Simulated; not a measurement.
# A defect in a wire: zigzag graphene nanoribbon (N = 4, H edges), Ni in place of one edge or surface C, part 4 of 5

Wanted: the relaxed defect and the transmission past it, beside the channels of the perfect wire.

DFT PBE, plane waves, PAW; relaxation of a wire's period (the session's first sound run).

So far, conductance of the lead as this run defines it (G₀): step 3 (the wire at its relaxed period) 1.00.

## 4. Relaxation of the scattering region (continued)

Level of this step: DFT PBE, plane waves, PAW; relaxation of a junction in a wire, ends held.

Step by step:

```
step  energy less that of the first step (eV)  largest force component (eV/Å)
   1                                   0.0000                         13.1094
   2                                  -2.7058                          6.8908
   3                                  -4.2243                          2.1117
   4                                  -4.6057                          0.7488
   5                                  -4.7566                          0.4504
   6                                  -4.8329                          0.3413
   7                                  -4.8029                          1.1432
   8                                  -4.8571                          0.0983
   9                                  -4.8684                          0.1093
  10                                  -4.8824                          0.1230
  11                                  -4.9052                          0.1074
  12                                  -4.9002                          0.2764
  13                                  -4.9181                          0.0830
  14                                  -4.9088                          0.5736
  15                                  -4.9227                          0.0395
```

Relaxation steps 7, 12, 14 were tried and not accepted.

The atoms that moved most (Å):

```
atom      dx      dy      dz  length
 H46   1.126  -0.085   0.061   1.130
Ni45   0.632  -0.511   0.003   0.813
 C50   0.000   0.014   0.032   0.035
 C40  -0.004   0.009  -0.023   0.025
 C49   0.020   0.012   0.000   0.023
 H56   0.009   0.018  -0.001   0.020
 C35   0.004   0.007   0.018   0.020
 C39   0.017   0.008   0.001   0.019
```

Numbers from this step:

```yaml
energy_at_zero_smearing: -23932.7510 eV
total_moment: 1.611 μB
absolute_moment: 4.306 μB
```

Site moment by element, in μB:

```
element  atoms   mean  spread (r.m.s.)   least  largest
      H     18  0.002            0.009  -0.002    0.037
      C     71  0.003            0.020  -0.029    0.044
     Ni      1  0.264            0.000   0.264    0.264
```

The atoms farthest from the mean of their element:

| atom | x, y, z (Å) | site moment (μB) |
| --- | --- | --- |
| C42 | 4.58, 3.50, 9.85 | 0.044 |
| C32 | 4.57, 3.50, 7.39 | 0.043 |
| C52 | 4.57, 3.50, 12.31 | 0.043 |
| C62 | 4.57, 3.50, 14.77 | 0.043 |
| C22 | 4.57, 3.50, 4.92 | 0.042 |
| C72 | 4.57, 3.50, 17.24 | 0.042 |
| C12 | 4.57, 3.50, 2.46 | 0.042 |
| C82 | 4.57, 3.50, 19.70 | 0.042 |

The largest force component on a free atom ends at 0.039 eV/Å, under the limit of 0.06. Ni ends nearest to H at 1.59 Å, C at 1.82 Å and C at 1.82 Å; its sphere holds +0.26 μB.

## 5. Transmission

This step: DFT PBE, plane waves, PAW; transmission of a junction in a wire.

The cell is now read as a scatterer between two semi-infinite leads, named by two sites one period apart. The scattering states in its self-consistent potential are matched to the leads' states at each energy. One point across is taken, as for a wire in vacuum.

Input file input.yaml:

```yaml
crystal:
  lattice:
    - [16.24, 0.0, 0.0]
    - [0.0, 7.0, 0.0]
    - [0.0, 0.0, 22.1619197363]
  atoms:
    - { symbol: H, position: [0.214140591, 0.5, -1.0e-10] }
    - { symbol: C, position: [0.28138975, 0.5, -1.0e-10], spin: 0.13 }
    - { symbol: C, position: [0.455769518, 0.5, -1.0e-10] }
    - { symbol: C, position: [0.544230482, 0.5, -1.0e-10] }
    - { symbol: C, position: [0.71861025, 0.5, -1.0e-10], spin: 0.13 }
    - { symbol: H, position: [0.785859409, 0.5, -1.0e-10] }
    - { symbol: C, position: [0.323314937, 0.5, 0.0555555559] }
    - { symbol: C, position: [0.412337967, 0.5, 0.0555555559] }
    - { symbol: C, position: [0.587662033, 0.5, 0.0555555559] }
    - { symbol: C, position: [0.676685063, 0.5, 0.0555555559] }
    - { symbol: H, position: [0.214140591, 0.5, 0.1111111109] }
    - { symbol: C, position: [0.28138975, 0.5, 0.1111111109], spin: 0.13 }
    - { symbol: C, position: [0.455769518, 0.5, 0.1111111109] }
    - { symbol: C, position: [0.544230482, 0.5, 0.1111111109] }
    - { symbol: C, position: [0.71861025, 0.5, 0.1111111109], spin: 0.13 }
    - { symbol: H, position: [0.785859409, 0.5, 0.1111111109] }
    - { symbol: C, position: [0.323314937, 0.5, 0.1666666669] }
    - { symbol: C, position: [0.412337967, 0.5, 0.1666666669] }
    - { symbol: C, position: [0.587662033, 0.5, 0.1666666669] }
    - { symbol: C, position: [0.676685063, 0.5, 0.1666666669] }
    - { symbol: H, position: [0.214140591, 0.5, 0.2222222219] }
    - { symbol: C, position: [0.28138975, 0.5, 0.2222222219], spin: 0.13 }
    - { symbol: C, position: [0.455769518, 0.5, 0.2222222219] }
    - { symbol: C, position: [0.544230482, 0.5, 0.2222222219] }
    - { symbol: C, position: [0.71861025, 0.5, 0.2222222219], spin: 0.13 }
    - { symbol: H, position: [0.785859409, 0.5, 0.2222222219] }
    - { symbol: C, position: [0.323314937, 0.5, 0.2777777779] }
    - { symbol: C, position: [0.412337967, 0.5, 0.2777777779] }
    - { symbol: C, position: [0.587662033, 0.5, 0.2777777779] }
    - { symbol: C, position: [0.676685063, 0.5, 0.2777777779] }
    - { symbol: H, position: [0.2142418619, 0.4999472014, 0.3337054836] }
    - { symbol: C, position: [0.2815470648, 0.5000968537, 0.3334553042], spin: 0.12 }
    - { symbol: C, position: [0.4560787825, 0.5004042022, 0.3333373127] }
    - { symbol: C, position: [0.5444814772, 0.5005851724, 0.333351066] }
    - { symbol: C, position: [0.7188563033, 0.5009810527, 0.3341501645] }
    - { symbol: H, position: [0.7865081164, 0.5007312247, 0.3338288869] }
    - { symbol: C, position: [0.323853349, 0.5004285742, 0.3889174283] }
    - { symbol: C, position: [0.4127965994, 0.5006969939, 0.3889045659], spin: 0.06 }
    - { symbol: C, position: [0.588689719, 0.5011386199, 0.3889502979] }
    - { symbol: C, position: [0.6764114708, 0.5012590592, 0.3878679783] }
    - { symbol: H, position: [0.214528946, 0.5000939386, 0.4445232062] }
    - { symbol: C, position: [0.2818342366, 0.5003940128, 0.4444841757], spin: 0.13 }
    - { symbol: C, position: [0.4566130295, 0.5011505204, 0.4444760638] }
    - { symbol: C, position: [0.5447704068, 0.5014620239, 0.4445057692] }
    - { symbol: Ni, position: [0.7575385204, 0.498413902, 0.4445674687], spin: 0.76 }
    - { symbol: H, position: [0.8551652859, 0.4878073469, 0.4471906844], spin: 0.11 }
    - { symbol: C, position: [0.3239433293, 0.5006063564, 0.5000182099] }
    - { symbol: C, position: [0.4128940502, 0.5009634564, 0.5000425102], spin: 0.06 }
    - { symbol: C, position: [0.5888901704, 0.5016785241, 0.5000173996] }
    - { symbol: C, position: [0.676710113, 0.5019780859, 0.5014270101] }
    - { symbol: H, position: [0.2143588078, 0.5000692954, 0.5552576377] }
    - { symbol: C, position: [0.2816631137, 0.5003061486, 0.5554715788], spin: 0.12 }
    - { symbol: C, position: [0.456299895, 0.5008791419, 0.5555745758] }
    - { symbol: C, position: [0.5447478962, 0.5012656601, 0.5556229623] }
    - { symbol: C, position: [0.718843048, 0.5022146395, 0.5552878988] }
    - { symbol: H, position: [0.7864375615, 0.5025420852, 0.5555107839] }
    - { symbol: C, position: [0.3235063369, 0.5002156864, 0.6110981752] }
    - { symbol: C, position: [0.4124969919, 0.5003473157, 0.6110745736], spin: 0.06 }
    - { symbol: C, position: [0.5879281289, 0.5007089501, 0.6112483575] }
    - { symbol: C, position: [0.6765518801, 0.5009870019, 0.6117611866] }
    - { symbol: H, position: [0.214140591, 0.5, 0.6666666669] }
    - { symbol: C, position: [0.28138975, 0.5, 0.6666666669], spin: 0.13 }
    - { symbol: C, position: [0.455769518, 0.5, 0.6666666669] }
    - { symbol: C, position: [0.544230482, 0.5, 0.6666666669] }
    - { symbol: C, position: [0.71861025, 0.5, 0.6666666669], spin: 0.13 }
    - { symbol: H, position: [0.785859409, 0.5, 0.6666666669] }
    - { symbol: C, position: [0.323314937, 0.5, 0.7222222219] }
    - { symbol: C, position: [0.412337967, 0.5, 0.7222222219] }
    - { symbol: C, position: [0.587662033, 0.5, 0.7222222219] }
    - { symbol: C, position: [0.676685063, 0.5, 0.7222222219] }
    - { symbol: H, position: [0.214140591, 0.5, 0.7777777779] }
    - { symbol: C, position: [0.28138975, 0.5, 0.7777777779], spin: 0.13 }
    - { symbol: C, position: [0.455769518, 0.5, 0.7777777779] }
    - { symbol: C, position: [0.544230482, 0.5, 0.7777777779] }
    - { symbol: C, position: [0.71861025, 0.5, 0.7777777779], spin: 0.13 }
    - { symbol: H, position: [0.785859409, 0.5, 0.7777777779] }
    - { symbol: C, position: [0.323314937, 0.5, 0.8333333329] }
    - { symbol: C, position: [0.412337967, 0.5, 0.8333333329] }
    - { symbol: C, position: [0.587662033, 0.5, 0.8333333329] }
    - { symbol: C, position: [0.676685063, 0.5, 0.8333333329] }
    - { symbol: H, position: [0.214140591, 0.5, 0.8888888889] }
    - { symbol: C, position: [0.28138975, 0.5, 0.8888888889], spin: 0.13 }
    - { symbol: C, position: [0.455769518, 0.5, 0.8888888889] }
    - { symbol: C, position: [0.544230482, 0.5, 0.8888888889] }
    - { symbol: C, position: [0.71861025, 0.5, 0.8888888889], spin: 0.13 }
    - { symbol: H, position: [0.785859409, 0.5, 0.8888888889] }
    - { symbol: C, position: [0.323314937, 0.5, 0.9444444444] }
    - { symbol: C, position: [0.412337967, 0.5, 0.9444444444] }
    - { symbol: C, position: [0.587662033, 0.5, 0.9444444444] }
    - { symbol: C, position: [0.676685063, 0.5, 0.9444444444] }
magnetization:
  spin_polarized: true
kpoints:
  mp_grid: { grid: [1, 1, 4] }
scf:
  occupations: { method: fermi_dirac, width: 0.05 }
hamiltonian:
  xc: pbe
output:
  transmission:
    e_range: [-1.26, 1.26]
    de: 0.035
    kmesh: [1, 1]
    reduced_basis: true
    leads: [[81, 1]]
  dos: { projected: true, e_range: [-4, 3] }
  write_potential: true
  write_density: true
  volumetric_format: npy
  elf: true
basis:
  ecutwfc: "350 eV"
```

The run is started by

```sh
$ dft run input.yaml --threads 4 --pin off --max-ram 16384MiB --backend cpu --events-out ev --progress --plain --runs-dir out
```

Numbers of over 12 decimals in the logs are rounded to 6 here.

Output:

```text
[...]
Crystal: 90 atoms, lattice volume = 2519.367 Å³
Basis set: ecut = 350 eV, 37467 PW (Γ)
Bands: 252, of which v1, the nominal top of the filled ones, is band 160 counted from 1 (159 counted from 0)
Symmetry: 1 space group operations
[...]
k-points: 3 of 4 (time reversal used)
[...]
Starting moments: Σ|m| = 2.98 μB on 20 of 90 sites
[...]
SCF iter   1: F=—  HF=-23982.945488 eV  |F-HF|=—  |Δ(HF+E_count)|=         —  Δρ=3.68e-2 (↑3.52e-2 ↓3.68e-2)  dr2=1.28e2  dr2_m=3.34e-1  M=1.987 μB ∫|m|=2.428 μB  β_m=0.30  ethr=3.10e-3  ⟨swp⟩=5.8  Hψ=6929  notcnv=0  defer=324
[...]
SCF iter  47: F=-23932.793629 eV  HF=-23932.793629 eV  |F-HF|=8.08e-9  |Δ(HF+E_count)|=   2.30e-9  Δρ=5.03e-7 (↑3.52e-7 ↓5.03e-7)  dr2=1.18e-8  dr2_m=1.96e-9  M=1.786 μB ∫|m|=5.136 μB  ethr=5.76e-12  ⟨swp⟩=4.0  Hψ=4024  notcnv=0
SCF 1 converged in 47 iterations: F = -23932.793629 eV  dr2 = 1.18e-8
[...]
at 7 of the mixer's solves, the last at iteration 33, it left a direction of its history that read negative out of its fit and stepped the other way along it
transmission: 8 of 74 steps passed
transmission: 15 of 74 steps passed
[...]
transmission: 74 of 74 steps passed
WARN: The output density's exchange-correlation potential varies sharply where the density is thin. Do not read a vacuum level from v_tot or v_xc, or from such a field of the output density. On a cell that repeats whose density bears no net charge and no dipole along the vacuum's axis use v_es (v_loc + v_h of the components); under efield.dipole_correction with no amplitude use v_es + v_field, which holds any externa [...]
Second SCF, for the conductance: iteration 1, dr2 2.951e-2 eV
Second SCF, for the conductance: iteration 2, dr2 4.354e-2 eV
Second SCF, for the conductance: iteration 3, dr2 7.559e-2 eV
Second SCF, for the conductance: iteration 4, dr2 1.220e-1 eV
Second SCF, for the conductance: iteration 5, dr2 7.953e-2 eV
Second SCF, for the conductance: iteration 6, dr2 5.090e-3 eV
Second SCF, for the conductance: iteration 7, dr2 8.736e-4 eV
Second SCF, for the conductance: iteration 8, dr2 1.962e-4 eV
Second SCF, for the conductance: iteration 9, dr2 1.452e-4 eV
Second SCF, for the conductance: iteration 10, dr2 3.123e-5 eV
Second SCF, for the conductance: iteration 11, dr2 1.105e-5 eV
Second SCF, for the conductance: iteration 12, dr2 5.522e-6 eV
Second SCF, for the conductance: iteration 13, dr2 4.574e-6 eV
Second SCF, for the conductance: iteration 14, dr2 1.511e-6 eV
Second SCF, for the conductance: iteration 15, dr2 8.503e-7 eV
Second SCF, for the conductance: iteration 16, dr2 2.797e-7 eV
Second SCF, for the conductance: iteration 17, dr2 1.613e-7 eV
Second SCF, for the conductance: iteration 18, dr2 6.036e-8 eV
Second SCF, for the conductance: iteration 19, dr2 2.267e-8 eV
Second SCF, for the conductance: iteration 20, dr2 3.962e-8 eV
Second SCF, for the conductance: iteration 21, dr2 1.533e-7 eV
Second SCF, for the conductance: iteration 22, dr2 4.004e-8 eV
transmission: 8 of 74 steps passed
transmission: 15 of 74 steps passed
[...]
transmission: 74 of 74 steps passed
SCF converged after 47 iterations
Magnetization: 1.7857 μB (160.8928 up, 159.1072 down)
Absolute magnetization: 5.1375 μB (∫|ρ↑−ρ↓|, with the PAW one-centre terms)
[...]
Per-site moments (μB) at R_I (Å): [(-0.00192512, 0.450502), (0.049430, 0.450502), (-0.011646, 0.585312), (0.010704, 0.585312), (-0.039262, 0.450502), (0.0015092, 0.450502), (-0.021004, 0.580362), (0.023550, 0.585312), (-0.012479, 0.585312), (0.014277, 0.580362), (-0.00192809, 0.450502), (0.049427, 0.450502), (-0.011595, 0.585312), (0.010474, 0.585312), (-0.029250, 0.450502), (0.00113638, 0.450502), (-0.021018, 0.5803 [...]
Free energy (F): -23932.793629 eV
[...]
Internal energy: -23932.702076 eV  (E = F + TS)
E sigma→0 (E₀):  -23932.747853 eV
Entropy (-TS):   -0.091554 eV (-1.017 meV/atom)
Fermi energy:    -1.325849 eV
[...]
--- Band table (eV; the first three rows and the last of 6) ---
  k-point 0 ↑: bands = [... 156 lower, -1.8625, -1.8151, -1.8127, -1.5357, -1.5065, -1.0465, -0.3139, -0.1161, ... 88 higher]
  k-point 1 ↑: bands = [... 156 lower, -1.9296, -1.8243, -1.6504, -1.5741, -1.4280, -1.0430, -0.5742, 0.0980, ... 88 higher]
  k-point 2 ↑: bands = [... 156 lower, -1.9369, -1.8246, -1.5984, -1.4743, -1.4362, -0.9432, -0.8357, 0.2268, ... 88 higher]
  k-point 2 ↓: bands = [... 156 lower, -1.6573, -1.5045, -1.3345, -1.3152, -0.9219, -0.8482, -0.7331, 0.2687, ... 88 higher]
--- Transmission ---
  basis      : 825 plane waves across, 37 finite elements along
  points     : 1, standing for a mesh of 1 x 1
  filling    : by the input's occupations and mesh, since a second SCF (22 iterations) under fermi_dirac of width 0.025852 eV on a mesh of 1 x 1 x 9 was given up (it leaves the leads farther from neutral, as where the junction pins its level). The conductance of leads with a gap can be off by orders of magnitude
[...]
crystal 0  : C8H2, at the sites [81, 1], period 2.4624 Å, over 14.77 Å; its Hamiltonian steps by up to 52.0 meV: too much for a lead, lay more layers or, if its atoms are ordered, name the step of that order
[...]
filled         : 38.5 meV under the level at which it is neutral
    channels       : 0.000000e0 up, 0.000000e0 down
[...]
slowest decay  : 0.0585 /Å at (0.0000, 0.0000)
  junction   : crystal 0 to crystal 0, 1.15 to 20.85 Å
    transmission   : 0.000000e0 up, 0.000000e0 down
    conductance    : 1.7087e11 S/m² at 300 K (1.7119e11 on every other energy)
    error estimate : 0.2 % from the energy spacing and 1.4 % from band edges of the leads and from resonances (wavevectors taken as independent; lower de), 399.7 % from the steps of its leads' Hamiltonians or their offsets (lay more layers), 72.8 % from the distance to neutral
    resistance     : 2.9983e0 Ω µm² beyond half of each lead's own
```

It took 1.9 h on 4 threads of Arm Neoverse V1, shared host; peak memory 9.7 GiB.

This step gave:

```
energy at zero smearing                                         : -23932.7479 eV
total moment                                                    : 1.786 μB
absolute moment                                                 : 5.137 μB
transmission at the energy nearest the Fermi level, spin up     : 0
transmission at the energy nearest the Fermi level, spin down   : 0
channels at the energy nearest the Fermi level, spin up         : 0
channels at the energy nearest the Fermi level, spin down       : 0
step of the lead's Hamiltonian                                  : 52 meV
slowest decay in the lead at the energy nearest the Fermi level : 0.0585 Å⁻¹
conductance of the junction                                     : 0.002507 G₀
```

The transmission by energy, zero at the Fermi level:

```csv
energy (eV),spin up,spin down
-1.26,0.957,0.917
-1.19,0.969,0.931
-1.08,0.986,0.950
-1.01,0.996,0.961
-0.91,0.990,0.979
-0.84,0.905,0.991
-0.73,0.487,0.995
-0.67,0.434,0.861
-0.56,0.854,0.0349
-0.49,0.998,0.274
-0.39,0.997,0.111
-0.32,0.996,0.139
-0.21,1.79,0.826
-0.14,0,0.114
-0.04,0,0
0.00,0,0
0.04,0,0
0.14,0,0
0.21,0,0
0.32,0.873,0
0.39,0.906,0.542
0.46,0.909,0.938
0.49,0.907,0.903
0.56,0.902,0.866
0.67,0.890,0.835
0.73,0.880,0.819
0.84,0.862,0.797
0.91,0.848,0.782
1.01,0.823,0.758
1.08,0.803,0.739
1.19,0.767,0.706
1.26,0.737,0.679
```

Open channels of the lead against energy, zero at the Fermi level:

```csv
energy (eV),spin up,spin down
-1.26,1,1
-1.19,1,1
-1.08,1,1
-1.01,1,1
-0.91,1,1
-0.84,1,1
-0.73,1,1
-0.67,1,1
-0.56,1,1
-0.49,1,1
-0.39,1,1
-0.32,1,1
-0.21,2,2
-0.14,0,2
-0.04,0,0
0.00,0,0
0.04,0,0
0.14,0,0
0.21,0,0
0.32,1,0
0.39,1,1
0.49,1,1
0.56,1,1
0.67,1,1
0.73,1,1
0.84,1,1
0.91,1,1
1.01,1,1
1.08,1,1
1.19,1,1
1.26,1,1
```

Projected DOS an atom over height of the atomic layer and energy from the Fermi level.  broadened by a Gaussian of 0.15 eV, since few k-points sample the long cell.

Ten even steps from '0' (0.01 states/eV) to '9' (1.37 states/eV), each cell a mean:
```
000000000000000000
000000000000000000
000000000000000000
000000000000000000
000000000000000000
000000020000000000
000000050000000000
000000090000000000
000000090000000000
000000040000000000
000000010000000000
000000000000000000
000000120000000000
101010141010101010
101010232010101010
101010111010101010
101111111111101010
112111232111211111
111111232111111121
211111212111112121
211111212111112111
111111222111111111
```
Columns: height of the atomic layer (Å) from 1.23 to 22.2; rows upwards: energy from the Fermi level (eV) from -3.98 to 1.47.

Site moment by element, in μB:

```
element  atoms   mean  spread (r.m.s.)   least  largest
      H     18  0.002            0.010  -0.002    0.042
      C     71  0.003            0.024  -0.039    0.050
     Ni      1  0.288            0.000   0.288    0.288
```

The atoms farthest from the mean of their element:

```csv
atom,"x, y, z (Å)",site moment (μB)
C42,"4.58, 3.50, 9.85",0.050
C32,"4.57, 3.50, 7.39",0.050
C52,"4.57, 3.50, 12.31",0.050
C72,"4.57, 3.50, 17.24",0.049
C82,"4.57, 3.50, 19.70",0.049
C2,"4.57, 3.50, 0.00",0.049
C12,"4.57, 3.50, 2.46",0.049
C62,"4.57, 3.50, 14.77",0.049
```

Spin density in the ca plane at fractional y = 0.488, with atoms of H and C and Ni within 0.2 Å of it.

Values in units of 1e-1 e/Å³, 13 rows by 16 columns, each cell a mean:
```
 0.0  0.0  0.0  0.0  0.0  0.0  0.0  0.0  0.0  0.0  0.0  0.0  0.0  0.0  0.0  0.0
 0.0  0.0  0.0  0.0  0.0  0.1  0.3  0.1  0.0  0.0  0.0  0.0  0.0  0.0  0.0  0.0
 0.0  0.0  0.0  0.0  0.0  0.1  1.6  0.1  0.0  0.0  0.0  0.0  0.0  0.0  0.0  0.0
 0.0 -0.1  0.0  0.0  0.0  0.1  2.2  0.0  0.0  0.0  0.0 -0.1  0.0 -0.2  0.0  0.0
 0.0  0.0  0.0  0.0  0.0  0.0  0.0  0.0  0.0  0.0  0.0  0.0  0.0  0.0  0.0  0.0
 0.0  0.0 -0.1  0.0  0.0  0.0  0.0 -0.1  0.0  0.0  0.0  0.0 -0.1  0.0  0.0  0.0
 0.0  0.0  0.0  0.0  0.0  0.0  0.0  0.0  0.0  0.0  0.0  0.0  0.0  0.0  0.0  0.0
 0.1  0.0  0.1  0.0  0.0  0.1  0.0  0.1  0.0  0.0  0.1  0.0  0.1  0.0  0.0  0.0
-0.1  0.0 -0.1  0.0  0.0 -0.1  0.0 -0.1  0.0 -0.1 -0.1  0.0 -0.1  0.0 -0.1 -0.1
 0.0  0.3  0.0  0.2  0.1  0.0  0.3  0.0  0.2  0.0  0.0  0.3  0.0  0.3  0.0  0.0
 0.0  0.0  0.0  0.0  0.0  0.0  0.0  0.0  0.0  0.0  0.0  0.0  0.0  0.0  0.0  0.0
 0.0  0.0  0.0  0.0  0.0  0.0  0.0  0.0  0.0  0.0  0.0  0.0  0.0  0.0  0.0  0.0
 0.0  0.0  0.0  0.0  0.0  0.0  0.0  0.0  0.0  0.0  0.0  0.0  0.0  0.0  0.0  0.0
```
Columns run along c (16.0 Å, from fractional 0.17 to 0.89 of the cell), rows up along a (16.2 Å). Atoms in or near the plane, at fractional coordinates: H at (0.22, 0.21), C at (0.22, 0.28), C at (0.22, 0.46), C at (0.22, 0.54), C at (0.22, 0.72), H at (0.22, 0.79), C at (0.28, 0.32), C at (0.28, 0.41), C at (0.28, 0.59), C at (0.28, 0.68), H at (0.33, 0.21), C at (0.33, 0.28), C at (0.33, 0.46), C at (0.33, 0.54) and more.

[end of part 4 of 5]

[Logs are printed without paths, hosts, clocks, repeated set-up lines and the standing remarks that a program may print on its own settings, such as how far it seeks lower states.]

[Hosts, paths, dates, database ids (printed as entryN), source tags and the programs' standing remarks are cut or masked in the printed files.]
